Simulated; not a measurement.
# Ionisation potential and electron affinity of ZrSe2 (1T monolayer)

Aim: where the band edges of ZrSe2 (1T monolayer) lie below the vacuum, level by level.

Method: density functionals and G0W0, plane waves, PAW, Coulomb interaction cut off across the vacuum.

This is a report of a sequence of runs, with most program output left out.

### Step 1. Starting point

The cell holds 3 atoms: 1 Zr and 2 Se. Its edges and angles: a = 3.764 Å, b = 3.764 Å, c = 29.600 Å, α = 90.0°, β = 90.0°, γ = 120.0°. Vacuum lies along c.

The structure was relaxed with PBE-D3(BJ). The runs that relaxed it are not among those shown. The Coulomb interaction is cut off across the vacuum.

### Step 2. PBE, 6×6×1 mesh

The cheap functional maps the bands first; the places of the edges decide which points the dearer methods must see.

This step: DFT, PBE, plane waves, PAW; PAW set soft_1.

input.yaml reads:

```yaml
crystal:
  lattice:
    - [3.7636577086, 0.0, 0.0]
    - [-1.8818288543, 3.2594231868, 0.0]
    - [0.0, 0.0, 29.6]
  atoms:
    - { symbol: Zr, position: [0.0, 0.0, 0.5] }
    - { symbol: Se, position: [0.3333333333, 0.6666666667, 0.5536515702] }
    - { symbol: Se, position: [0.6666666667, 0.3333333333, 0.4463484298] }
  periodic: [true, true, false]
kpoints:
  mp_grid: { grid: [6, 6, 1] }
  band_path:
    path:
      - [0, 0, 0]
      - [0.5, 0, 0]
      - [0.3333333333333, 0.3333333333333, 0]
      - [0, 0, 0]
    npoints: 10
hamiltonian:
  xc: pbe
  pseudopotentials: { kind: paw, paw: { folder: soft_1 } }
scf:
  occupations: { method: fermi_dirac, width: 0.02 }
  n_extra_bands: 5
output:
  eigenvalues: true
  write_density: true
  write_potential: true
  elf: true
  volumetric_format: npy
```

Launch:

```sh
$ dft run input.yaml --threads 8 --pin off --max-ram 17510MiB --backend cpu --events-out ev --progress --plain --runs-dir out
```

Wall time 1.8 s (8 threads of Arm Neoverse V1, shared host); peak memory 0.72 GiB.

Numbers from this step:

```yaml
filled_bands: 22
gap: 0.4000 eV
valence_top_at: Γ
conduction_bottom_at: M
least_direct_gap: 1.091 eV
cell_height: 29.60 Å
thickness_between_outer_atoms: 3.176 Å
ionisation_potential_top_face: 5.538 eV
electron_affinity_top_face: 5.138 eV
```

The gap is indirect, with the least direct gap 0.69 eV higher.

Table of planar mean of the electrostatic potential energy by height above the sheet's middle:

height above the sheet's middle (Å), planar mean of the electrostatic potential energy (eV) and a bar from the least value:
```
     -5.0        0.0 ##############################
     -4.5        0.0 ##############################
     -4.0        0.0 ##############################
     -3.5       -0.1 ##############################
     -3.0       -0.6 #############################
     -2.5       -2.8 #########################
     -2.0       -6.4 ###################
     -1.5       -7.1 ##################
     -1.0       -9.9 #############
     -0.5      -14.1 ######
      0.0      -17.7 
      0.5      -14.1 ######
      1.0       -9.9 #############
      1.5       -7.1 ##################
      2.0       -6.4 ###################
      2.5       -2.8 #########################
      3.0       -0.6 #############################
      3.5       -0.1 ##############################
      4.0        0.0 ##############################
      4.5        0.0 ##############################
      5.0        0.0 ##############################
```

### Step 3. HSE06, 6×6×1 mesh

HSE06 mixes in a quarter of exact exchange at short range. Exchange couples all pairs of k points, which makes a full band path dear, so levels are read on the mesh and at chosen points.

This step: DFT, HSE06, plane waves, PAW; PAW set soft_1.

input.yaml reads:

```yaml
crystal:
  lattice:
    - [3.7636577086, 0.0, 0.0]
    - [-1.8818288543, 3.2594231868, 0.0]
    - [0.0, 0.0, 29.6]
  atoms:
    - { symbol: Zr, position: [0.0, 0.0, 0.5] }
    - { symbol: Se, position: [0.3333333333, 0.6666666667, 0.5536515702] }
    - { symbol: Se, position: [0.6666666667, 0.3333333333, 0.4463484298] }
  periodic: [true, true, false]
kpoints:
  mp_grid: { grid: [6, 6, 1] }
  band_path:
    path: [[0.0, 0.0, 0.0], [0.5, 0.0, 0.0], [0.3333333333, 0.3333333333, 0.0]]
    npoints: 1
hamiltonian:
  xc: hse06
  pseudopotentials: { kind: paw, paw: { folder: soft_1 } }
scf:
  occupations: { method: fixed }
  n_extra_bands: 5
output:
  eigenvalues: true
```

Run time: 40 s. Hardware: 8 threads; peak memory 5.2 GiB; 4.7 min of CPU time.

Numbers from this step:

| Property | Result |
| --- | --- |
| gap | 1.063 eV |
| valence top at | Γ |
| conduction bottom at | M |
| least direct gap | 1.855 eV |
| cell height | 29.60 Å |
| thickness between outer atoms | 3.176 Å |
| ionisation potential (top face) | 6.088 eV |
| electron affinity (top face) | 5.025 eV |
| exact-exchange fraction | 0.25 |

The gap stands +0.66 eV against PBE.

### Step 4. G0W0@PBE, 238 bands, 6×6×1 mesh

G0W0 replaces the xc potential by the self-energy, built once from these orbitals. Only a window of levels is corrected, while the sums run over the empty bands that the input names. This step takes PAW set soft_1 files.

This step: G0W0 on PBE, plane waves, PAW; PAW set soft_1.

Changes to input.yaml since step 3:

```diff
@@ -12,7 +12,4 @@
   mp_grid: { grid: [6, 6, 1] }
-  band_path:
-    path: [[0.0, 0.0, 0.0], [0.5, 0.0, 0.0], [0.3333333333, 0.3333333333, 0.0]]
-    npoints: 1
 hamiltonian:
-  xc: hse06
+  xc: pbe
   pseudopotentials: { kind: paw, paw: { folder: soft_1 } }
@@ -20,4 +17,7 @@
   occupations: { method: fixed }
-  n_extra_bands: 5
-output:
-  eigenvalues: true
+gw:
+  n_empty_bands: 216
+  ecut_chi: 41
+  qp_bands: [v2, c2]
+  qp_kpoints: band_edges
+  screening: { model: contour_deformation }
```

Elapsed: 27 s, on 8 threads; peak memory 2.1 GiB; 3.3 min of CPU time.

Numbers from this step:

| Quantity | Value |
| --- | --- |
| bands summed | 238 |
| plane waves in the screening matrix | 181 |
| G0W0 gap on the mesh | 1.112 eV |
| k of the valence top | 0, 0, 0 |
| k of the conduction bottom | 0, -0.5, 0 |
| starting gap on the mesh | 0.4001 eV |
| least direct G0W0 gap on the computed points | 1.933 eV |

The gap on the mesh goes from 0.40 eV to 1.11 eV, a correction of +0.71 eV. Between the two edge states, bare exchange in place of the xc potential would open the gap by 6.25 eV, and correlation takes back 5.54 eV.

### Step 5. G0W0@PBE, 557 bands, 6×6×1 mesh

Another rung: the empty bands reach about as high as the screening cutoff, so the two stay in balance.

Changes to input.yaml since step 4:

```diff
@@ -17,5 +17,6 @@
   occupations: { method: fixed }
+  convergence: { dr2_threshold: 1.0e-10 }
 gw:
-  n_empty_bands: 216
-  ecut_chi: 41
+  n_empty_bands: 535
+  ecut_chi: 75.0
   qp_bands: [v2, c2]
```

Wall time 2.3 min (8 threads); peak memory 5.5 GiB; 18 min of CPU time.

This step gave:

| Property | Result |
| --- | --- |
| bands summed | 557 |
| plane waves in the screening matrix | 551 |
| G0W0 gap on the mesh | 1.203 eV |
| k of the valence top | 0, 0, 0 |
| k of the conduction bottom | 0, -0.5, 0 |
| starting gap on the mesh | 0.4000 eV |
| least direct G0W0 gap on the computed points | 2.008 eV |

Against the run with 6×6×1 mesh, 216 empty bands, screening to 41 eV, PAW set soft_1 files, the gap moves by +0.09 eV.

### Step 6. Edges on one scale

Energies in eV below the vacuum level of the top face. Times are wall times on 8 threads of Arm Neoverse V1, shared host, good to a factor of about two.

```
              level   mesh  ionisation potential  electron affinity  difference     time
                PBE  6×6×1                  5.54               5.14        0.40    1.8 s
              HSE06  6×6×1                  6.09               5.03        1.06     40 s
G0W0@PBE, 238 bands  6×6×1                  5.59               4.48        1.11     27 s
G0W0@PBE, 557 bands  6×6×1                  5.88               4.68        1.20  2.3 min
```

### Step 7. Outcome

```yaml
pbe: IP 5.54 eV, EA 5.14 eV
hse06: IP 6.09 eV, EA 5.03 eV
g0w0_pbe_557_bands_short_of_the_band_limit: IP 5.88 eV, EA 4.68 eV
estimated_g0w0_limit: IP 6.10 eV, EA 4.83 eV
known_limits: not at the basis limit; coarse mesh for a sheet; no spin-orbit coupling
```

**Reading.** From 238 to 557 bands the ionisation potential grows by +0.29 eV while the gap changes by +0.09 eV. A line in one over the bands estimates limits of 6.10 eV and 4.83 eV. Against PBE, G0W0 at that limit moves the valence edge by −0.56 eV and the conduction edge by +0.31 eV. Absolute G0W0 levels, the valence edge above all, usually converge more slowly with bands than the gap, and all values hold for this one mesh. The mesh in the plane is coarse for a sheet; gap and any exciton binding can still move on denser ones. The many-body steps are scalar-relativistic: spin-orbit coupling is not in them.

[Paths, hosts, dates, memory and timing lines, banners, echoed tables and standing remarks are left out of the program output.]

[Logs are printed without paths, hosts, clocks, repeated set-up lines and the standing remarks that a program may print on its own settings, such as how far it seeks lower states.]

[Runs of the session that timed out or met a known fault of the program may be left out.]

[Cells called generated may have been cut or substituted from an entry of the Crystallography Open Database or the Materials Project.]

[Hosts, paths, dates, database ids (printed as entryN), source tags and the programs' standing remarks are cut or masked in the printed files.]
